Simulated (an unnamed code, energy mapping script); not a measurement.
# Spin model of CoO in the zinc-blende structure from collinear orders, part 2 of 3

Aim: the exchange couplings of CoO in the zinc-blende structure from the energies of a few collinear orders, and the ordering temperature that they give.

PBE with U = 3.5 eV on Co d, ortho-atomic projectors; plane waves, U on orthogonalised atomic orbitals unless named otherwise, collinear spin, no spin–orbit coupling.

So far. Step 4 (Run 1 (parallel; cell A, 4 atoms)): The run ends ferromagnetic.

## (5) Run 2 (compensated +−; cell A, 4 atoms)

This order reverses 6 of the 12 neighbours at 3.28 Å, 6 of the 6 neighbours at 4.64 Å and 12 of the 24 neighbours at 5.69 Å, counted for an average magnetic atom.

The input, input.yaml:

```yaml
crystal:
  lattice:
    - [0.0, -2.322280058, -2.322280058]
    - [-2.322280058, 0.0, -2.322280058]
    - [2.322280058, 2.322280058, -4.644560116]
  atoms:
    - { symbol: Co, position: [0.5, 0.5, 0.5], spin: 3.0 }
    - { symbol: Co, position: [0.0, 0.0, 0.0], spin: -3.0 }
    - { symbol: O, position: [0.125, 0.125, 0.625] }
    - { symbol: O, position: [0.625, 0.625, 0.125] }
magnetization:
  spin_polarized: true
kpoints:
  mp_grid: { grid: [9, 9, 9] }
hamiltonian:
  xc: pbe
  hubbard:
    sites:
      - { species: Co, l: d, u_eff: 3.5 }
      - { site: 0, l: d, u_eff: 3.5, starting_ns: [{ spin: up, occupation_matrix: co1_major }, { spin: down, occupation_matrix: co1_minor }] }
      - { site: 1, l: d, u_eff: 3.5, starting_ns: [{ spin: up, occupation_matrix: co1_minor }, { spin: down, occupation_matrix: co1_major }] }
    projectors: ortho-atomic
    occupation_matrices:
      co1_major:
        matrix:
          - [0.999, 0.0, 0.0, 0.0, 0.0]
          - [0.0, 0.994, 0.0, 0.0, 0.0]
          - [0.0, 0.0, 0.994, 0.0, 0.0]
          - [0.0, 0.0, 0.0, 0.999, 0.0]
          - [0.0, 0.0, 0.0, 0.0, 0.994]
      co1_minor:
        matrix:
          - [0.989, 0.0, 0.0, 0.0, 0.0]
          - [0.0, 0.116, 0.0, 0.0, 0.0]
          - [0.0, 0.0, 0.116, 0.0, 0.0]
          - [0.0, 0.0, 0.0, 0.989, 0.0]
          - [0.0, 0.0, 0.0, 0.0, 0.116]
scf:
  occupations: { method: fermi_dirac, width: 0.05 }
output:
  eigenvalues: true
  write_density: true
  write_potential: true
  elf: true
  volumetric_format: npy
```

Started as:

```sh
dft run input.yaml --threads 4 --pin off --max-ram 8192MiB --backend cpu --events-out ev --progress --plain --runs-dir out
```

Numbers of over 12 decimals in the logs are rounded to 6 here.

Log:

```text
[...]
Crystal: 4 atoms, lattice volume = 50.096 Å³
Basis set: ecut = 420 eV, 1007 PW (Γ)
Bands: 32, of which v1, the nominal top of the filled ones, is band 23 counted from 1 (22 counted from 0)
Symmetry: 6 space group operations
[...]
k-points: 85 of 729 (time reversal used)
[...]
Starting moments: Σ|m| = 6 μB on 2 of 4 sites
Starting magnetic order: antiferromagnet; a translation exchanges its spin sublattices: spin-degenerate at every k-point
[...]
SCF iter   1: F=—  HF=-11385.058893 eV  |F-HF|=—  |Δ(HF+E_count)|=         —  Δρ=1.43e-1 (↑1.43e-1 ↓1.43e-1)  dr2=2.46e1  dr2_m=1.94e0  M=0.000 μB ∫|m|=4.663 μB  β_m=0.30  ethr=3.10e-3  ⟨swp⟩=5.6  Hψ=10517  notcnv=0  defer=1
[...]
SCF iter  15: F=-11383.101099 eV  HF=-11383.101099 eV  |F-HF|=3.22e-10  |Δ(HF+E_count)|=   6.81e-9  Δρ=1.01e-6 (↑1.01e-6 ↓1.01e-6)  dr2=5.74e-10  dr2_m=2.50e-10  M=0.000 μB ∫|m|=5.634 μB  ethr=1.56e-10  ⟨swp⟩=1.0  Hψ=6539  notcnv=0
SCF 1 converged in 15 iterations: F = -11383.101099 eV  dr2 = 5.74e-10
[...]
SCF converged after 15 iterations
[...]
Magnetization: 0.0000 μB (23.0000 up, 23.0000 down)
Absolute magnetization: 5.6293 μB (∫|ρ↑−ρ↓|, with the PAW one-centre terms)
[...]
Per-site moments (μB) at R_I (Å): [(2.440617, 0.829601), (-2.440617, 0.829601), (0.090289, 0.829601), (-0.090289, 0.829601)]
Free energy (F): -11383.101099 eV
[...]
Internal energy: -11383.101099 eV  (E = F + TS)
E sigma→0 (E₀):  -11383.101099 eV
Entropy (-TS):   -0.000001 eV (-0.000 meV/atom)
Fermi energy:    9.473562 eV
[...]
--- Specified on-site occupations, and those of the state reported ---
  electrons in the specified blocks: 14.6120 specified, 14.6504 found
[...]
--- Band table (eV; the first three rows and the last of 170) ---
  k-point 0 ↑: bands = [... 19 lower, 7.3726, 7.6478, 8.7720, 8.7720, 9.9100, 12.4000, 12.8921, 12.8921, ... 5 higher]
  k-point 1 ↑: bands = [... 19 lower, 7.3503, 7.5849, 8.7916, 8.7916, 10.0788, 12.3797, 12.8908, 12.8908, ... 5 higher]
  k-point 2 ↑: bands = [... 19 lower, 7.2967, 7.4555, 8.8394, 8.8394, 10.5155, 12.3274, 12.8875, 12.8875, ... 5 higher]
  k-point 84 ↓: bands = [... 19 lower, 7.0440, 7.2279, 7.9371, 8.3127, 11.0422, 11.7536, 12.0515, 16.5372, ... 5 higher]
Occupation matrices written to <dir>
```

Elapsed: 5.3 s, on 4 threads of Arm Neoverse V2, shared host; peak memory 0.46 GiB.

Spin moment in the sphere by atom:

```
atom  spin moment in the sphere (μB)
 Co1                            2.44
 Co2                           -2.44
  O3                            0.09
  O4                           -0.09
```

The run ends antiferromagnetic, 72.86 meV a magnetic atom below the parallel order of its cell.

Spin density in the ac plane at fractional y = 0.000, with atoms of Co within 0.2 Å of it.

Ten even steps from '0' (-11 e/Å³) to '9' (0 e/Å³):
```
34799999999999986
77899999999999999
98999999999999999
99999999999999999
99999999999999999
99999999999999999
99999999999999999
99999999999999999
99999999999999999
99999999999999999
99999999999999999
99999999999999999
99999999999999999
99999999999999999
99999999999999999
99999999999999999
99999999999999999
99999999999999999
99999999999999999
99999999999999999
99999999999999999
99999999999999999
99999999999999999
99999999999999999
99999999999999999
99999999999999998
79999999999999987
36899999999999974
03799999999999973
```
Columns run along a (3.3 Å), rows up along c (5.7 Å). Atoms in or near the plane, at fractional coordinates: Co at (0.00, 0.00).

ELF in the ac plane at fractional y = 0.000, with atoms of Co within 0.2 Å of it. It is the smooth field of the valence electrons, not physical close to the nuclei.

Ten even steps from '_' (0.02) to '@' (0.98):
```
@@@@%%++::..__....::....__..--**@@
%%%%##==::..____......____..::==**
====----::....____________....::--
..............______________......
__________..__________________..__
----------::..______________....::
**######**++--::____________..--++
##%%%%%%%%##**--..__________::==**
##%%####%%%%##++--..________::==**
######**##%%##**==..________::==**
##%%######%%%%##++::________..--**
##%%%%####%%%%##++::..______..::++
**##%%%%%%%%%%##++::..________..--
==++##########**==::..________..::
::--==++++++++==--....__________..
....::::----::::....______________
______..........__________________
__________________________________
__________________________________
__________________________________
__________________________________
__________________________________
________............______________
__..____....::::::::........______
..::......::------::..............
==--::......--====--::....::--====
%%**==::....::--==--::....::==##%%
@@@@**--..__..------::____::++%%@@
@@@@%%==..____::::::::____..==%%@@
```
Columns run along a (3.3 Å), rows up along c (5.7 Å). Atoms in or near the plane, at fractional coordinates: Co at (0.00, 0.00).

## (6) Order 3: parallel, cell B of 4 atoms

A new cell needs its own zero of energy.

This run holds the same structure in another cell (c 5.688 → 4.645 Å, α 73.2 → 90.0°, β 73.2 → 90.0°, γ 60.0 → 90.0°).

The input, input.yaml:

```yaml
crystal:
  lattice:
    - [0.0, -2.322280058, -2.322280058]
    - [0.0, 2.322280058, -2.322280058]
    - [4.644560116, 0.0, 0.0]
  atoms:
    - { symbol: Co, position: [0.5, 0.5, 0.5], spin: 3.0 }
    - { symbol: Co, position: [0.0, 0.0, 0.0], spin: 3.0 }
    - { symbol: O, position: [0.0, 0.5, 0.75] }
    - { symbol: O, position: [0.5, 0.0, 0.25] }
magnetization:
  spin_polarized: true
kpoints:
  mp_grid: { grid: [8, 8, 6] }
hamiltonian:
  xc: pbe
  hubbard:
    sites:
      - { species: Co, l: d, u_eff: 3.5 }
      - { site: 0, l: d, u_eff: 3.5, starting_ns: [{ spin: up, occupation_matrix: co1_major }, { spin: down, occupation_matrix: co1_minor }] }
      - { site: 1, l: d, u_eff: 3.5, starting_ns: [{ spin: up, occupation_matrix: co1_major }, { spin: down, occupation_matrix: co1_minor }] }
    projectors: ortho-atomic
    occupation_matrices:
      co1_major:
        matrix:
          - [0.999, 0.0, 0.0, 0.0, 0.0]
          - [0.0, 0.994, 0.0, 0.0, 0.0]
          - [0.0, 0.0, 0.994, 0.0, 0.0]
          - [0.0, 0.0, 0.0, 0.999, 0.0]
          - [0.0, 0.0, 0.0, 0.0, 0.994]
      co1_minor:
        matrix:
          - [0.989, 0.0, 0.0, 0.0, 0.0]
          - [0.0, 0.116, 0.0, 0.0, 0.0]
          - [0.0, 0.0, 0.116, 0.0, 0.0]
          - [0.0, 0.0, 0.0, 0.989, 0.0]
          - [0.0, 0.0, 0.0, 0.0, 0.116]
scf:
  occupations: { method: fermi_dirac, width: 0.05 }
output:
  eigenvalues: true
```

Log:

```text
[...]
Crystal: 4 atoms, lattice volume = 50.096 Å³
Basis set: ecut = 420 eV, 999 PW (Γ)
Bands: 32, of which v1, the nominal top of the filled ones, is band 23 counted from 1 (22 counted from 0)
Symmetry: 16 space group operations
[...]
k-points: 60 of 384 (time reversal used)
[...]
Starting moments: Σ|m| = 6 μB on 2 of 4 sites
[...]
k-point 0 ↑: bands = [... 19 lower, 5.9458, 6.7905, 6.7905, 6.9284, 9.1397, 9.1397, 9.1397, 9.5722, ... 5 higher]
  k-point 1 ↑: bands = [... 19 lower, 5.9277, 7.0080, 7.0080, 7.0672, 8.6560, 9.0138, 9.0138, 10.2771, ... 5 higher]
  k-point 2 ↑: bands = [... 19 lower, 5.8787, 7.3999, 7.5242, 7.5242, 8.1818, 8.6551, 8.6551, 11.3296, ... 5 higher]
  k-point 59 ↓: bands = [... 19 lower, 8.2791, 10.4717, 10.4717, 12.0158, 12.0158, 12.0210, 12.0210, 17.5482, ... 5 higher]
Occupation matrices written to <dir>
[key lines of the parts left out:]
SCF converged after 14 iterations
Magnetization: 6.0000 μB (26.0000 up, 20.0000 down)
Free energy (F): -11382.955006 eV
Fermi energy:    9.408788 eV
```

Wall time 7 s (4 threads); peak memory 0.48 GiB; 26 s of CPU time.

The run ends ferromagnetic. For each magnetic atom its energy differs from the parallel run of the first cell by 0.20 meV, an error that one common reference would have brought in.

## (7) Run 4 (compensated +−; cell B, 4 atoms)

This order reverses 8 of the 12 neighbours at 3.28 Å, 0 of the 6 neighbours at 4.64 Å and 16 of the 24 neighbours at 5.69 Å, counted for an average magnetic atom.

Changes to input.yaml since step 6:

```diff
@@ -7,3 +7,3 @@
     - { symbol: Co, position: [0.5, 0.5, 0.5], spin: 3.0 }
-    - { symbol: Co, position: [0.0, 0.0, 0.0], spin: 3.0 }
+    - { symbol: Co, position: [0.0, 0.0, 0.0], spin: -3.0 }
     - { symbol: O, position: [0.0, 0.5, 0.75] }
@@ -20,3 +20,3 @@
       - { site: 0, l: d, u_eff: 3.5, starting_ns: [{ spin: up, occupation_matrix: co1_major }, { spin: down, occupation_matrix: co1_minor }] }
-      - { site: 1, l: d, u_eff: 3.5, starting_ns: [{ spin: up, occupation_matrix: co1_major }, { spin: down, occupation_matrix: co1_minor }] }
+      - { site: 1, l: d, u_eff: 3.5, starting_ns: [{ spin: up, occupation_matrix: co1_minor }, { spin: down, occupation_matrix: co1_major }] }
     projectors: ortho-atomic
```

Log:

```text
[...]
Crystal: 4 atoms, lattice volume = 50.096 Å³
Basis set: ecut = 420 eV, 999 PW (Γ)
Bands: 32, of which v1, the nominal top of the filled ones, is band 23 counted from 1 (22 counted from 0)
Symmetry: 8 space group operations
[...]
k-points: 60 of 384 (time reversal used)
[...]
Starting moments: Σ|m| = 6 μB on 2 of 4 sites
[...]
k-point 0 ↑: bands = [... 19 lower, 7.3676, 7.8127, 8.0403, 8.0403, 9.9186, 11.9747, 12.6949, 12.6949, ... 5 higher]
  k-point 1 ↑: bands = [... 19 lower, 7.3368, 8.0834, 8.0834, 8.1145, 10.3653, 12.0333, 12.6728, 12.6728, ... 5 higher]
  k-point 2 ↑: bands = [... 19 lower, 7.3293, 8.1704, 8.1704, 8.3464, 11.4127, 12.1656, 12.6266, 12.6266, ... 5 higher]
  k-point 59 ↓: bands = [... 19 lower, 6.3804, 7.2503, 7.6888, 8.5932, 11.1750, 11.1750, 11.8894, 16.7888, ... 5 higher]
Occupation matrices written to <dir>
[key lines of the parts left out:]
SCF converged after 13 iterations
Magnetization: 0.0000 μB (23.0000 up, 23.0000 down)
Free energy (F): -11383.132507 eV
Fermi energy:    9.433738 eV
```

It took 3.3 s on 4 threads; peak memory 0.47 GiB.

The run ends antiferromagnetic, 88.76 meV a magnetic atom below the parallel order of its cell.

## (8) Order 5: parallel, cell C of 6 atoms

A new cell needs its own zero of energy.

The input, input.yaml:

```yaml
crystal:
  lattice:
    - [0.0, -2.322280058, -2.322280058]
    - [-4.644560116, 0.0, 0.0]
    - [2.322280058, 4.644560116, -2.322280058]
  atoms:
    - { symbol: Co, position: [0.666666667, 0.666666667, 0.333333333], spin: 3.0 }
    - { symbol: Co, position: [0.333333333, 0.333333333, 0.666666667], spin: 3.0 }
    - { symbol: Co, position: [0.0, 0.0, 0.0], spin: 3.0 }
    - { symbol: O, position: [0.166666667, 0.416666667, 0.333333333] }
    - { symbol: O, position: [0.833333333, 0.083333333, 0.666666667] }
    - { symbol: O, position: [0.5, 0.75, 0.0] }
magnetization:
  spin_polarized: true
kpoints:
  mp_grid: { grid: [8, 8, 8] }
hamiltonian:
  xc: pbe
  hubbard:
    sites:
      - { species: Co, l: d, u_eff: 3.5 }
      - { site: 0, l: d, u_eff: 3.5, starting_ns: [{ spin: up, occupation_matrix: co1_major }, { spin: down, occupation_matrix: co1_minor }] }
      - { site: 1, l: d, u_eff: 3.5, starting_ns: [{ spin: up, occupation_matrix: co1_major }, { spin: down, occupation_matrix: co1_minor }] }
      - { site: 2, l: d, u_eff: 3.5, starting_ns: [{ spin: up, occupation_matrix: co1_major }, { spin: down, occupation_matrix: co1_minor }] }
    projectors: ortho-atomic
    occupation_matrices:
      co1_major:
        matrix:
          - [0.999, 0.0, 0.0, 0.0, 0.0]
          - [0.0, 0.994, 0.0, 0.0, 0.0]
          - [0.0, 0.0, 0.994, 0.0, 0.0]
          - [0.0, 0.0, 0.0, 0.999, 0.0]
          - [0.0, 0.0, 0.0, 0.0, 0.994]
      co1_minor:
        matrix:
          - [0.989, 0.0, 0.0, 0.0, 0.0]
          - [0.0, 0.116, 0.0, 0.0, 0.0]
          - [0.0, 0.0, 0.116, 0.0, 0.0]
          - [0.0, 0.0, 0.0, 0.989, 0.0]
          - [0.0, 0.0, 0.0, 0.0, 0.116]
scf:
  occupations: { method: fermi_dirac, width: 0.05 }
output:
  eigenvalues: true
```

Log:

```text
[...]
Crystal: 6 atoms, lattice volume = 75.144 Å³
Basis set: ecut = 420 eV, 1527 PW (Γ)
Bands: 47, of which v1, the nominal top of the filled ones, is band 35 counted from 1 (34 counted from 0)
Symmetry: 12 space group operations
[...]
k-points: 95 of 512 (time reversal used)
[...]
Starting moments: Σ|m| = 9 μB on 3 of 6 sites
[...]
k-point 0 ↑: bands = [... 31 lower, 5.6805, 7.1498, 7.1498, 7.8510, 7.8510, 9.1395, 9.1396, 9.1396, ... 8 higher]
  k-point 1 ↑: bands = [... 31 lower, 5.8241, 7.1572, 7.1918, 7.5126, 8.1710, 8.7783, 9.0752, 9.1259, ... 8 higher]
  k-point 2 ↑: bands = [... 31 lower, 6.2534, 7.1836, 7.2039, 7.3069, 8.2841, 8.4542, 8.8757, 9.0820, ... 8 higher]
  k-point 94 ↓: bands = [... 31 lower, 11.2310, 11.2310, 12.0157, 12.0208, 12.3146, 12.3146, 12.4363, 12.4363, ... 8 higher]
Occupation matrices written to <dir>
[key lines of the parts left out:]
SCF converged after 12 iterations
Magnetization: 9.0000 μB (39.0000 up, 30.0000 down)
Free energy (F): -17074.432885 eV
Fermi energy:    9.423015 eV
```

It took 19 s on 4 threads; peak memory 0.76 GiB; 74 s of CPU time.

The run ends ferromagnetic. For each magnetic atom its energy differs from the parallel run of the first cell by 0.07 meV, an error that one common reference would have brought in.

## (9) Run 6 (uncompensated ++−; cell C, 6 atoms)

This order reverses 6.67 of the 12 neighbours at 3.28 Å, 2.67 of the 6 neighbours at 4.64 Å and 8 of the 24 neighbours at 5.69 Å, counted for an average magnetic atom.

Changes to input.yaml since step 8:

```diff
@@ -8,3 +8,3 @@
     - { symbol: Co, position: [0.333333333, 0.333333333, 0.666666667], spin: 3.0 }
-    - { symbol: Co, position: [0.0, 0.0, 0.0], spin: 3.0 }
+    - { symbol: Co, position: [0.0, 0.0, 0.0], spin: -3.0 }
     - { symbol: O, position: [0.166666667, 0.416666667, 0.333333333] }
@@ -23,3 +23,3 @@
       - { site: 1, l: d, u_eff: 3.5, starting_ns: [{ spin: up, occupation_matrix: co1_major }, { spin: down, occupation_matrix: co1_minor }] }
-      - { site: 2, l: d, u_eff: 3.5, starting_ns: [{ spin: up, occupation_matrix: co1_major }, { spin: down, occupation_matrix: co1_minor }] }
+      - { site: 2, l: d, u_eff: 3.5, starting_ns: [{ spin: up, occupation_matrix: co1_minor }, { spin: down, occupation_matrix: co1_major }] }
     projectors: ortho-atomic
```

Log:

```text
[...]
Crystal: 6 atoms, lattice volume = 75.144 Å³
Basis set: ecut = 420 eV, 1527 PW (Γ)
Bands: 47, of which v1, the nominal top of the filled ones, is band 35 counted from 1 (34 counted from 0)
Symmetry: 4 space group operations
[...]
k-points: 95 of 512 (time reversal used)
[...]
Starting moments: Σ|m| = 9 μB on 3 of 6 sites
[...]
k-point 0 ↑: bands = [... 31 lower, 7.9081, 8.1319, 8.1901, 8.2402, 8.6340, 9.7970, 11.9836, 12.1734, ... 8 higher]
  k-point 1 ↑: bands = [... 31 lower, 7.8555, 8.0766, 8.1175, 8.1479, 8.7394, 10.0713, 11.9492, 12.1752, ... 8 higher]
  k-point 2 ↑: bands = [... 31 lower, 7.6824, 7.9160, 7.9614, 8.1426, 8.8970, 10.7050, 11.8668, 12.1882, ... 8 higher]
  k-point 94 ↓: bands = [... 31 lower, 8.1734, 8.4150, 11.0320, 11.3565, 11.6861, 12.1164, 12.2471, 12.2706, ... 8 higher]
Occupation matrices written to <dir>
[key lines of the parts left out:]
SCF converged after 19 iterations
Magnetization: 3.0000 μB (36.0000 up, 33.0000 down)
Free energy (F): -17074.673416 eV
Fermi energy:    9.454869 eV
```

It took 31 s on 4 threads; peak memory 0.78 GiB; 2 min of CPU time.

The run ends ferrimagnetic, 80.19 meV a magnetic atom below the parallel order of its cell.

## (10) Parallel start in cell D (6 atoms)

The parallel order again, as the reference for this cell.

This run holds the same structure in another cell (b 4.645 → 3.284 Å, c 5.688 → 8.045 Å, α 114.1 → 90.0°, β 106.8 → 90.0°, γ 90.0 → 120.0°).

The input, input.yaml:

```yaml
crystal:
  lattice:
    - [0.0, 2.322280058, 2.322280058]
    - [-2.322280058, 0.0, -2.322280058]
    - [-4.644560116, -4.644560116, 4.644560116]
  atoms:
    - { symbol: Co, position: [0.0, 0.0, 0.0], spin: 3.0 }
    - { symbol: Co, position: [0.333333333, 0.666666667, 0.666666667], spin: 3.0 }
    - { symbol: Co, position: [0.666666667, 0.333333333, 0.333333333], spin: 3.0 }
    - { symbol: O, position: [0.333333333, 0.666666667, 0.916666667] }
    - { symbol: O, position: [0.666666667, 0.333333333, 0.583333333] }
    - { symbol: O, position: [0.0, 0.0, 0.25] }
magnetization:
  spin_polarized: true
kpoints:
  mp_grid: { grid: [9, 9, 4] }
hamiltonian:
  xc: pbe
  hubbard:
    sites:
      - { species: Co, l: d, u_eff: 3.5 }
      - { site: 0, l: d, u_eff: 3.5, starting_ns: [{ spin: up, occupation_matrix: co1_major }, { spin: down, occupation_matrix: co1_minor }] }
      - { site: 1, l: d, u_eff: 3.5, starting_ns: [{ spin: up, occupation_matrix: co1_major }, { spin: down, occupation_matrix: co1_minor }] }
      - { site: 2, l: d, u_eff: 3.5, starting_ns: [{ spin: up, occupation_matrix: co1_major }, { spin: down, occupation_matrix: co1_minor }] }
    projectors: ortho-atomic
    occupation_matrices:
      co1_major:
        matrix:
          - [0.999, 0.0, 0.0, 0.0, 0.0]
          - [0.0, 0.994, 0.0, 0.0, 0.0]
          - [0.0, 0.0, 0.994, 0.0, 0.0]
          - [0.0, 0.0, 0.0, 0.999, 0.0]
          - [0.0, 0.0, 0.0, 0.0, 0.994]
      co1_minor:
        matrix:
          - [0.989, 0.0, 0.0, 0.0, 0.0]
          - [0.0, 0.116, 0.0, 0.0, 0.0]
          - [0.0, 0.0, 0.116, 0.0, 0.0]
          - [0.0, 0.0, 0.0, 0.989, 0.0]
          - [0.0, 0.0, 0.0, 0.0, 0.116]
scf:
  occupations: { method: fermi_dirac, width: 0.05 }
output:
  eigenvalues: true
```

Log:

```text
[...]
Crystal: 6 atoms, lattice volume = 75.144 Å³
Basis set: ecut = 420 eV, 1515 PW (Γ)
Bands: 47, of which v1, the nominal top of the filled ones, is band 35 counted from 1 (34 counted from 0)
Symmetry: 18 space group operations
[...]
k-points: 43 of 324 (time reversal used)
[...]
Starting moments: Σ|m| = 9 μB on 3 of 6 sites
[...]
k-point 0 ↑: bands = [... 31 lower, 6.2829, 8.5791, 8.5791, 8.5791, 8.5791, 9.1396, 9.1396, 9.1398, ... 8 higher]
  k-point 1 ↑: bands = [... 31 lower, 7.1333, 8.4137, 8.4137, 8.6452, 8.7833, 8.7833, 9.0950, 9.0950, ... 8 higher]
  k-point 2 ↑: bands = [... 31 lower, 7.9390, 7.9390, 8.3492, 8.3492, 8.9686, 8.9686, 8.9686, 8.9686, ... 8 higher]
  k-point 42 ↓: bands = [... 31 lower, 10.7560, 10.7560, 12.0742, 12.0742, 12.0742, 12.1832, 12.1832, 12.1832, ... 8 higher]
Occupation matrices written to <dir>
[key lines of the parts left out:]
SCF converged after 12 iterations
Magnetization: 9.0000 μB (39.0000 up, 30.0000 down)
Free energy (F): -17074.432130 eV
Fermi energy:    9.414492 eV
```

It took 9.5 s on 4 threads; peak memory 0.51 GiB; 36 s of CPU time.

The run ends ferromagnetic. For each magnetic atom its energy differs from the parallel run of the first cell by 0.32 meV, an error that one common reference would have brought in.

(Continued in part 3 of 3.)

[Logs and program files are shortened in this print: banners, set-up blocks, solver, clock and traceback lines can be left out without a mark of their own.]

[Logs are printed without paths, hosts, clocks, repeated set-up lines and the standing remarks that a program may print on its own settings, such as how far it seeks lower states.]

[Hosts, paths, dates, database ids (printed as entryN), source tags and the programs' standing remarks are cut or masked in the printed files.]

[Where a cell is said to come from a database of computed structures, the database is the Materials Project.]
